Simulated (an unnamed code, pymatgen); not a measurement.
# Powder patterns of CdGa2 with pymatgen

Aim: the powder lines of CdGa2, from the structure by a short script. A made-up structure: cell and coordinates come from a PBEsol relaxation of a made-up starting structure.

Library: pymatgen 2026.9.24; kinematic powder X-ray diffraction, neutral independent atoms without anomalous dispersion, Lorentz-polarisation factor of an unpolarised beam without monochromator.

## Run 1: X-rays of λ = 0.5 Å

sample.cif:

```cif
data_sample
_cell_length_a 4.22423
_cell_length_b 7.10441
_cell_length_c 7.88539
_cell_angle_alpha 90.0000
_cell_angle_beta 90.0000
_cell_angle_gamma 90.0000
_space_group_name_H-M_alt 'Imma'
_space_group_IT_number 74
loop_
_space_group_symop_operation_xyz
  'x,y,z'
  '-x,-y,-z'
  '-x,-y+1/2,z'
  'x,y+1/2,-z'
  'x,-y,-z'
  '-x,y,z'
  '-x,y+1/2,-z'
  'x,-y+1/2,z'
  'x+1/2,y+1/2,z+1/2'
  '-x+1/2,-y+1/2,-z+1/2'
  '-x+1/2,-y,z+1/2'
  'x+1/2,y,-z+1/2'
  'x+1/2,-y+1/2,-z+1/2'
  '-x+1/2,y+1/2,z+1/2'
  '-x+1/2,y,-z+1/2'
  'x+1/2,-y,z+1/2'
loop_
_atom_site_label
_atom_site_type_symbol
_atom_site_fract_x
_atom_site_fract_y
_atom_site_fract_z
_atom_site_occupancy
  Cd1 Cd 0.500000 0.250000 0.41510 1
  Ga1 Ga 0.000000 0.94071 0.34660 1
```

File run.py:

```python
from pymatgen.analysis.diffraction.xrd import XRDCalculator
from pymatgen.io.cif import CifParser

s = CifParser("sample.cif", occupancy_tolerance=1.01).parse_structures(primitive=False)[0]
print(s.composition.formula, "|", len(s), "sites | density %.3f g/cm^3" % s.density)
calc = XRDCalculator(wavelength=0.5)
pat = calc.get_pattern(s, two_theta_range=(1, 20))
print("2theta      d       I   hkl x multiplicity")
for tt, d, i, hkls in zip(pat.x, pat.d_hkls, pat.y, pat.hkls):
    if i >= 0.1:
        print("%7.3f %7.4f %7.2f  " % (tt, d, i) + " ".join("(" + " ".join(map(str, h["hkl"])) + ")x%d" % h["multiplicity"] for h in hkls))
```

```console
$ python run.py
```

```text
Cd4 Ga8 | 12 sites | density 7.069 g/cm^3
2theta      d       I   hkl x multiplicity
  5.430  5.2781    2.27  (0 1 1)x4
  7.699  3.7236    1.12  (1 0 1)x4
  8.071  3.5522    0.11  (0 2 0)x2
 10.742  2.6709   97.38  (1 1 2)x8
 10.872  2.6391   18.06  (0 2 2)x4
 11.164  2.5702  100.00  (1 2 1)x8
 11.641  2.4652   17.92  (0 1 3)x4
 12.657  2.2681   38.82  (0 3 1)x4
 12.864  2.2317   25.82  (1 0 3)x4
 13.595  2.1121   39.25  (2 0 0)x2
 14.571  1.9713   14.03  (0 0 4)x2
 14.649  1.9609    0.37  (2 1 1)x8
 15.205  1.8897   19.62  (1 2 3)x8
 15.706  1.8298    0.88  (1 3 2)x8
 16.183  1.7761    5.56  (0 4 0)x2
 16.338  1.7594   14.68  (0 3 3)x4
 16.594  1.7325    4.91  (1 1 4)x8
 16.679  1.7237    0.28  (0 2 4)x4
 17.440  1.6490    9.68  (2 2 2)x8
 17.762  1.6194    1.38  (0 4 2)x4
 17.934  1.6039   10.46  (2 1 3)x8
 17.944  1.6031    8.60  (1 4 1)x8
 18.616  1.5457   25.62  (2 3 1)x8
 18.690  1.5396    5.05  (0 1 5)x4
 19.484  1.4775    5.49  (1 0 5)x4
 19.980  1.4412   10.98  (2 0 4)x4
```

Time and hardware: 1.5 s on 4 threads of Intel(R) Xeon(R) 6975P-C (Granite Rapids), with other jobs on the host, peak memory 0.16 GiB.

26 lines are printed; the strongest is 121 at 11.16° (d = 2.570 Å).

## Run 2

run.py:

```python
from pymatgen.analysis.diffraction.xrd import XRDCalculator
from pymatgen.core import Structure

s = Structure.from_file("sample.cif")
print(s.composition.formula, "|", len(s), "sites | density %.3f g/cm^3" % s.density)
calc = XRDCalculator(wavelength="FeKa", debye_waller_factors={"Cd": 0.0095, "Ga": 0.0122})
pat = calc.get_pattern(s, two_theta_range=(10, 95))
rows = sorted(zip(pat.y, pat.x, pat.d_hkls, pat.hkls), key=lambda r: -r[0])[:25]
print("the strongest lines\n     I   2theta       d  hkl")
for i, tt, d, hkls in rows:
    print("%6.1f %8.3f %7.4f  " % (i, tt, d) + " ".join("(" + " ".join(map(str, h["hkl"])) + ")x%d" % h["multiplicity"] for h in hkls))
```

```console
$ python run.py
```

```text
Cd4 Ga8 | 12 sites | density 7.069 g/cm^3
the strongest lines
     I   2theta       d  hkl
 100.0   44.281  2.5702  (1 2 1)x8
  98.6   42.530  2.6709  (1 1 2)x8
  37.0   50.566  2.2681  (0 3 1)x4
  36.4   54.597  2.1121  (2 0 0)x2
  24.5   51.450  2.2317  (1 0 3)x4
  21.6   77.614  1.5457  (2 3 1)x8
  20.8   85.567  1.4261  (1 3 4)x8
  18.2   43.068  2.6391  (0 2 2)x4
  17.7   46.276  2.4652  (0 1 3)x4
  17.3   61.675  1.8897  (1 2 3)x8
  12.6   66.813  1.7594  (0 3 3)x4
  12.6   58.862  1.9713  (0 0 4)x2
  11.8   91.544  1.3518  (2 3 3)x8
   9.4   84.467  1.4412  (2 0 4)x4
   8.8   74.306  1.6039  (2 1 3)x8
   8.2   71.949  1.6490  (2 2 2)x8
   7.2   74.351  1.6031  (1 4 1)x8
   4.8   66.103  1.7761  (0 4 0)x2
   4.7   81.935  1.4775  (1 0 5)x4
   4.5   90.483  1.3642  (1 2 5)x8
   4.4   90.893  1.3594  (2 4 0)x4
   4.3   77.978  1.5396  (0 1 5)x4
   4.2   67.991  1.7325  (1 1 4)x8
   2.6   21.150  5.2781  (0 1 1)x4
   1.3   94.463  1.3195  (0 4 4)x4
```

It took 1.5 s on 4 threads of Intel(R) Xeon(R) 6975P-C (Granite Rapids), with other jobs on the host, peak memory 0.16 GiB.

What went wrong?

The fault: U values given where B is asked. The program takes B = 8π²U, about 79 times U, so these values damp almost nothing and high-angle lines come out too strong. This output isn't the pattern of the compound under the conditions meant.

**Reading.** The cell of run 1 is orthorhombic, Imma. All indices obey h+k+l=2n, so the lattice is body-centred (I). Further conditions: hk0: k=2n (conditions on zones mark glide planes, those on rows screw axes). Absences alone leave I2mb, Im2a, Imma and Immb; intensities must choose among them.

[Logs are printed without paths, hosts, clocks, repeated set-up lines and the standing remarks that a program may print on its own settings, such as how far it seeks lower states.]

[A formula made up here can match a known compound.]
